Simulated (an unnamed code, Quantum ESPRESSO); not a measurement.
# honeycomb GeS, 1 layer in a field-effect set-up, part 2 of 7

Wanted: induced charge and band edges of honeycomb GeS, 1 layer beside a charged plate.

Quantum ESPRESSO 7.5; plane-wave DFT, PBE, GBRV ultrasoft pseudopotentials; geometry by the unnamed code with PAW datasets.

So far. Step 2 (Relaxation with the unnamed code): Little changed from the start: no atom moved by 0.005 Å and no cell edge by 0.1 %.

**3. Self-consistent run: neutral sheet, no gate**

The neutral sheet is the reference for densities and bands.

Level of this step: plane-wave DFT, PBE, GBRV ultrasoft pseudopotentials (Quantum ESPRESSO 7.5).

g0.in reads:

```
&control
  prefix = 'g0'
  outdir = './out'
  pseudo_dir = './pseudo'
  calculation = 'scf'
  tprnfor = .true.
  tefield = .true.
  dipfield = .true.
/
&system
  ibrav = 0
  nat = 2
  ntyp = 2
  ecutwfc = 40
  ecutrho = 200
  occupations = 'smearing'
  smearing = 'fd'
  degauss = 0.004
  edir = 3
  emaxpos = 0.236288
  eopreg = 0.01
  eamp = 0.0
  nbnd = 16
/
&electrons
  conv_thr = 1e-07
  mixing_beta = 0.4
  electron_maxstep = 120
  mixing_mode = 'local-TF'
/
ATOMIC_SPECIES
  S   32.0600  s_pbe_v1.4.uspp.F.UPF
  Ge  72.6300  ge_pbe_v1.4.uspp.F.UPF
CELL_PARAMETERS angstrom
  3.49055984161745 0.00000000000000 -0.00000000000000
  -1.74527992080872 3.02291349627050 -0.00000000000000
  -0.00000000000000 -0.00000000000000 23.36000000000000
ATOMIC_POSITIONS crystal
  S   0.666666666667 0.333333333333 0.471000136481
  Ge  0.333333333333 0.666666666667 0.528999863519
K_POINTS automatic
  12 12 1 0 0 0
```

Run with:

```bash
> OMP_NUM_THREADS=1 mpirun -n 4 pw.x -nk 4 -in g0.in > g0.out
```

What it wrote:

```text
Program PWSCF v.7.5 starts
[citation notice left out]

     Parallel version (MPI & OpenMP), running on       4 processor cores
     Number of MPI processes:                 4
     Threads/MPI process:                     1

     MPI processes distributed on     1 nodes
[...]
Current dimensions of program PWSCF are:
     Max number of different atomic species (ntypx) = 10
     Max number of k-points (npk) =  40000
     Max angular momentum in pseudopotentials (lmaxx) =  4
     Presently no symmetry can be used with electric field

     K-points division:     npool     =       4
     Subspace diagonalization in iterative solution of the eigenvalue problem:
     a serial algorithm will be used

     G-vector sticks info
     --------------------
     sticks:   dense  smooth     PW     G-vecs:    dense   smooth      PW
     Sum         595     475    163                79381    56739   10849

     Using Slab Decomposition

     bravais-lattice index     =            0
     lattice parameter (alat)  =       6.5962  a.u.
     unit-cell volume          =    1663.3753 (a.u.)^3
     number of atoms/cell      =            2
     number of atomic types    =            2
     number of electrons       =        20.00
     number of Kohn-Sham states=           16
     kinetic-energy cutoff     =      40.0000  Ry
     charge density cutoff     =     200.0000  Ry
     scf convergence threshold =      1.0E-07
     mixing beta               =       0.4000
     number of iterations used =            8  local-TF  mixing
     Exchange-correlation=  SLA  PW   PBX  PBC
                           (   1   4   3   4   0   0   0)

     celldm(1)=   6.596202  celldm(2)=   0.000000  celldm(3)=   0.000000
     celldm(4)=   0.000000  celldm(5)=   0.000000  celldm(6)=   0.000000

     crystal axes: (cart. coord. in units of alat)
               a(1) = (   1.000000   0.000000  -0.000000 )
               a(2) = (  -0.500000   0.866025  -0.000000 )
               a(3) = (  -0.000000  -0.000000   6.692336 )

     reciprocal axes: (cart. coord. in units 2 pi/alat)
               b(1) = (  1.000000  0.577350  0.000000 )
               b(2) = (  0.000000  1.154701  0.000000 )
               b(3) = (  0.000000  0.000000  0.149425 )

     PseudoPot. # 1 for S  read from file:
     ./pseudo/s_pbe_v1.4.uspp.F.UPF
     Pseudo is Ultrasoft + core correction, Zval =  6.0
     Generated by new atomic code, or converted to UPF format
     Using radial grid of  907 points,  6 beta functions with:
                l(1) =   0
                l(2) =   0
                l(3) =   1
                l(4) =   1
                l(5) =   2
                l(6) =   2
     Q(r) pseudized with  8 coefficients,  rinner =    1.300   1.300   1.300
                                                       1.300   1.300

     PseudoPot. # 2 for Ge read from file:
     ./pseudo/ge_pbe_v1.4.uspp.F.UPF
     Pseudo is Ultrasoft + core correction, Zval = 14.0
     Generated by new atomic code, or converted to UPF format
     Using radial grid of  873 points,  6 beta functions with:
                l(1) =   0
                l(2) =   0
                l(3) =   1
                l(4) =   1
                l(5) =   2
                l(6) =   2
     Q(r) pseudized with  8 coefficients,  rinner =    1.400   1.400   1.400
                                                       1.400   1.400

     atomic species   valence    mass     pseudopotential
     S                 6.00    32.06000     S ( 1.00)
     Ge               14.00    72.63000     Ge( 1.00)

     No symmetry found

   Cartesian axes

     site n.     atom                  positions (alat units)
         1        S      tau(   1) = (   0.5000000   0.2886751   3.1520913  )
         2        Ge     tau(   2) = (  -0.0000000   0.5773503   3.5402449  )

     number of k points=    74  Fermi-Dirac smearing, width (Ry)=  0.0040
                       cart. coord. in units 2pi/alat
        k(    1) = (   0.0000000   0.0000000   0.0000000), wk =   0.0138889
        k(    2) = (   0.0000000   0.0962250   0.0000000), wk =   0.0277778
        k(    3) = (   0.0000000   0.1924501   0.0000000), wk =   0.0277778
        k(    4) = (   0.0000000   0.2886751   0.0000000), wk =   0.0277778
        k(    5) = (   0.0000000   0.3849002   0.0000000), wk =   0.0277778
        k(    6) = (   0.0000000   0.4811252   0.0000000), wk =   0.0277778
        k(    7) = (   0.0000000  -0.5773503   0.0000000), wk =   0.0138889
        k(    8) = (   0.0833333   0.0481125   0.0000000), wk =   0.0277778
        k(    9) = (   0.0833333   0.1443376   0.0000000), wk =   0.0277778
        k(   10) = (   0.0833333   0.2405626   0.0000000), wk =   0.0277778
[...]
k(   74) = (  -0.5000000  -0.8660254   0.0000000), wk =   0.0138889

     Dense  grid:    79381 G-vectors     FFT dimensions: (  30,  30, 200)

     Smooth grid:    56739 G-vectors     FFT dimensions: (  27,  27, 180)

     Initial potential from superposition of free atoms

     starting charge      19.9991, renormalised to      20.0000

     negative rho (up, down):  2.725E-04 0.000E+00

     Adding external electric field

     Computed dipole along edir(3) :
        Dipole                0.0006 Ry au,          0.0015 Debye
        Dipole field          0.0000 Ry au,

        Potential amp.       -0.0004 Ry
        Total length         43.7026 bohr

     Starting wfcs are   13 randomized atomic wfcs +    3 random wfcs

     Self-consistent Calculation

     iteration #  1     ecut=    40.00 Ry     beta= 0.40
     Davidson diagonalization with overlap
     ethr =  1.00E-02,  avg # of iterations =  7.2

     Threshold (ethr) on eigenvalues was too large:
     Diagonalizing with lowered threshold

     Davidson diagonalization with overlap
     ethr =  4.23E-04,  avg # of iterations =  4.9

     negative rho (up, down):  1.858E-05 0.000E+00

     Adding external electric field

     Computed dipole along edir(3) :
        Dipole               -0.0039 Ry au,         -0.0099 Debye
        Dipole field         -0.0000 Ry au,

        Potential amp.        0.0026 Ry
        Total length         43.7026 bohr

     total energy              =    -237.78396833 Ry
     estimated scf accuracy    <       0.08410284 Ry

     iteration #  2     ecut=    40.00 Ry     beta= 0.40
[...]
negative rho (up, down):  1.495E-05 0.000E+00

[...]
Dipole               -0.0125 Ry au,         -0.0319 Debye
[...]
total energy              =    -237.77591137 Ry
     estimated scf accuracy    <       0.03399772 Ry

     iteration #  3     ecut=    40.00 Ry     beta= 0.40
[...]
negative rho (up, down):  3.297E-06 0.000E+00

[...]
Dipole               -0.0120 Ry au,         -0.0306 Debye
[...]
total energy              =    -237.77963995 Ry
     estimated scf accuracy    <       0.00159923 Ry

     iteration #  4     ecut=    40.00 Ry     beta= 0.40
[...]
negative rho (up, down):  2.090E-06 0.000E+00

[...]
Dipole               -0.0093 Ry au,         -0.0236 Debye
[...]
total energy              =    -237.77967844 Ry
     estimated scf accuracy    <       0.00073441 Ry

     iteration #  5     ecut=    40.00 Ry     beta= 0.40
[...]
negative rho (up, down):  6.050E-05 0.000E+00

[...]
Dipole                0.0132 Ry au,          0.0336 Debye
[...]
total energy              =    -237.77954088 Ry
     estimated scf accuracy    <       0.00042876 Ry

     iteration #  6     ecut=    40.00 Ry     beta= 0.40
[...]
negative rho (up, down):  1.710E-05 0.000E+00

[...]
Dipole                0.0212 Ry au,          0.0538 Debye
[...]
total energy              =    -237.77956831 Ry
     estimated scf accuracy    <       0.00012711 Ry

     iteration #  7     ecut=    40.00 Ry     beta= 0.40
[...]
negative rho (up, down):  4.213E-04 0.000E+00

[...]
Dipole                0.0490 Ry au,          0.1247 Debye
[...]
total energy              =    -237.77955596 Ry
     estimated scf accuracy    <       0.00010087 Ry

     iteration #  8     ecut=    40.00 Ry     beta= 0.40
[...]
negative rho (up, down):  3.420E-04 0.000E+00

[...]
Dipole                0.0567 Ry au,          0.1440 Debye
[...]
total energy              =    -237.77956366 Ry
     estimated scf accuracy    <       0.00003254 Ry

     iteration #  9     ecut=    40.00 Ry     beta= 0.40
[...]
negative rho (up, down):  7.541E-04 0.000E+00

[...]
Dipole                0.0716 Ry au,          0.1820 Debye
[...]
total energy              =    -237.77957052 Ry
     estimated scf accuracy    <       0.00002324 Ry

     iteration # 10     ecut=    40.00 Ry     beta= 0.40
[...]
negative rho (up, down):  5.299E-04 0.000E+00

[...]
Dipole                0.0750 Ry au,          0.1906 Debye
[...]
total energy              =    -237.77957047 Ry
     estimated scf accuracy    <       0.00000602 Ry

     iteration # 11     ecut=    40.00 Ry     beta= 0.40
[...]
negative rho (up, down):  2.512E-04 0.000E+00

[...]
Dipole                0.0806 Ry au,          0.2048 Debye
[...]
total energy              =    -237.77957050 Ry
     estimated scf accuracy    <       0.00000258 Ry

     iteration # 12     ecut=    40.00 Ry     beta= 0.40
[...]
negative rho (up, down):  7.749E-05 0.000E+00

[...]
Dipole                0.0814 Ry au,          0.2070 Debye
[...]
total energy              =    -237.77957088 Ry
     estimated scf accuracy    <       0.00000050 Ry

     iteration # 13     ecut=    40.00 Ry     beta= 0.40
[...]
negative rho (up, down):  6.476E-05 0.000E+00

[...]
Dipole                0.0800 Ry au,          0.2034 Debye
[...]
End of self-consistent calculation

          k = 0.0000 0.0000 0.0000 (  7157 PWs)   bands (ev):

   -27.3684 -27.3684 -27.3074 -27.3074 -27.2968 -17.3465 -10.0275  -4.2602
    -4.2602  -4.1424  -0.8260   1.3301   1.3301   1.5785   1.8227   2.2817

          k = 0.0000 0.0962 0.0000 (  7179 PWs)   bands (ev):

   -27.3689 -27.3669 -27.3085 -27.3076 -27.2959 -17.2646  -9.9936  -4.8591
    -4.3842  -4.0473  -0.4721   1.0866   1.4529   1.7133   1.9489   2.3964

          k = 0.0000 0.1925 0.0000 (  7145 PWs)   bands (ev):

   -27.3703 -27.3627 -27.3114 -27.3082 -27.2933 -17.0257  -9.9340  -5.9111
    -4.6893  -3.9376  -0.4533   1.0917   1.6969   2.0948   2.2992   2.7249

          k = 0.0000 0.2887 0.0000 (  7114 PWs)   bands (ev):

   -27.3724 -27.3570 -27.3151 -27.3089 -27.2897 -16.6528 -10.0042  -6.7830
    -5.0477  -3.8846  -0.9997   1.2419   1.8475   2.5783   2.8169   3.2716

          k = 0.0000 0.3849 0.0000 (  7100 PWs)   bands (ev):

   -27.3747 -27.3513 -27.3187 -27.3095 -27.2860 -16.1996 -10.3972  -7.0996
    -5.3591  -4.0652  -1.3353   0.8943   1.8503   3.2006   3.5892   3.8126

          k = 0.0000 0.4811 0.0000 (  7096 PWs)   bands (ev):

   -27.3766 -27.3471 -27.3212 -27.3100 -27.2833 -15.7821 -10.9372  -6.9539
    -5.5649  -4.4689  -1.3379   0.4847   1.7955   3.4699   4.3459   4.6350

[...]
the Fermi energy is    -2.5273 ev

!    total energy              =    -237.77957091 Ry
     estimated scf accuracy    <       0.00000007 Ry
     smearing contrib. (-TS)   =      -0.00000000 Ry
     internal energy E=F+TS    =    -237.77957091 Ry

     The total energy is F=E-TS. E is the sum of the following terms:
     one-electron contribution =    -900.47563176 Ry
     hartree contribution      =     458.41691332 Ry
     xc contribution           =     -66.63292471 Ry
     ewald contribution        =     270.91202383 Ry
     electric field correction =       0.00004840 Ry

     convergence has been achieved in  13 iterations

     negative rho (up, down):  6.476E-05 0.000E+00

     Forces acting on atoms (cartesian axes, Ry/au):

     atom    1 type  1   force =    -0.00000013    0.00000050    0.00004403
     atom    2 type  2   force =     0.00000013   -0.00000050   -0.00004403

     Total force =     0.000062     Total SCF correction =     0.001010
     SCF correction compared to forces is large: reduce conv_thr to get better values

[...]
=------------------------------------------------------------------------------=
   JOB DONE.
=------------------------------------------------------------------------------=
[key lines of the parts left out:]
Dipole field          0.0006 Ry au,
```

Read from the output:

```
free energy                          : -3235.1559 eV
Fermi energy                         : -2.527 eV
dipole along the normal              : 0.04235 e·Å
valence top, on the run's zero       : -3.855 eV
conduction bottom, on the run's zero : -1.338 eV
gap by band count                    : 2.517 eV
```

The run needed 13 iterations to bring the estimated error under 1e-07 Ry.

**4. Density by pp.x**

The density shows how far the electrons spill into the vacuum.

g0.rho.in reads:

```
&inputpp
  prefix = 'g0'
  outdir = './out'
  filplot = 'g0.rho.dat'
  plot_num = 0
/
```

Run with:

```bash
> OMP_NUM_THREADS=1 mpirun -n 4 pp.x -in g0.rho.in > g0.rho.out
```

What it wrote:

```text
[banner, memory and clock lines left out]
Program POST-PROC v.7.5 starts

          URL

     ./out/g0.save/

     IMPORTANT: XC functional enforced from input :
     Exchange-correlation= PBE
                           (   1   4   3   4   0   0   0)
     Any further DFT definition will be discarded
     Please, verify this is what you really want

     negative rho (up, down):  6.476E-05 0.000E+00

     Adding external electric field

     Computed dipole along edir(3) :
        Dipole                0.0800 Ry au,          0.2034 Debye
        Dipole field          0.0006 Ry au,

        Potential amp.       -0.0529 Ry
        Total length         43.7026 bohr

     Calling punch_plot, plot_num =   0
     Writing data to file  g0.rho.dat
     Message from routine chdens:
     namelist plot not found or invalid, exiting
```

This step gave:

- electrons by integration: 20.00 e

Mean over planes. The valence density, planar mean by z:

z (Å), valence density, planar mean (e/Å³) and a bar:
```
        7       0.00 
        8       0.00 
        9       0.00 
       10       0.10 ####
       11       0.38 ###############
       12       0.75 ##############################
       13       0.22 #########
       14       0.02 #
       15       0.00 
       16       0.00
```

Valence density in the ca plane at fractional y = 0.333, with atoms of S within 0.2 Å of it. It is the smooth field of the valence electrons, not physical close to the nuclei.

Ten steps, logarithmic in the rise over the least value, from '0' (0.0 e/Å³) to '9' (1.0 e/Å³), each cell a mean:
```
00000000000000013578998765432100000000000000
00000000000000013689999864321100000000000000
00000000000000024799999864321000000000000000
00000000000000024699999864321100000000000000
00000000000000013579999765432100000000000000
00000000000000012457787766542100000000000000
00000000000000001235566776643100000000000000
00000000000000001234556777643110000000000000
00000000000000001346677776542100000000000000
```
Columns run along c (16.0 Å, from fractional 0.16 to 0.84 of the cell), rows up along a (3.5 Å). Atoms in or near the plane, at fractional coordinates: S at (0.47, 0.67).

**5. Electrostatic potential**

The neutral sheet's potential is written as the reference.

g0.pot.in reads:

```
&inputpp
  prefix = 'g0'
  outdir = './out'
  filplot = 'g0.pot.dat'
  plot_num = 11
/
```

Run with:

```bash
> OMP_NUM_THREADS=1 mpirun -n 4 pp.x -in g0.pot.in > g0.pot.out
```

(Part 2 of 7 ends here.)

[Logs are printed without paths, hosts, clocks, repeated set-up lines and the standing remarks that a program may print on its own settings, such as how far it seeks lower states.]

[Hosts, paths, dates, database ids (printed as entryN), source tags and the programs' standing remarks are cut or masked in the printed files.]

[Maps of the electrostatic potential energy from the unnamed code leave out the sawtooth potential of an applied field or a dipole correction, so their vacuum need not be flat; planar profiles and work functions include it.]
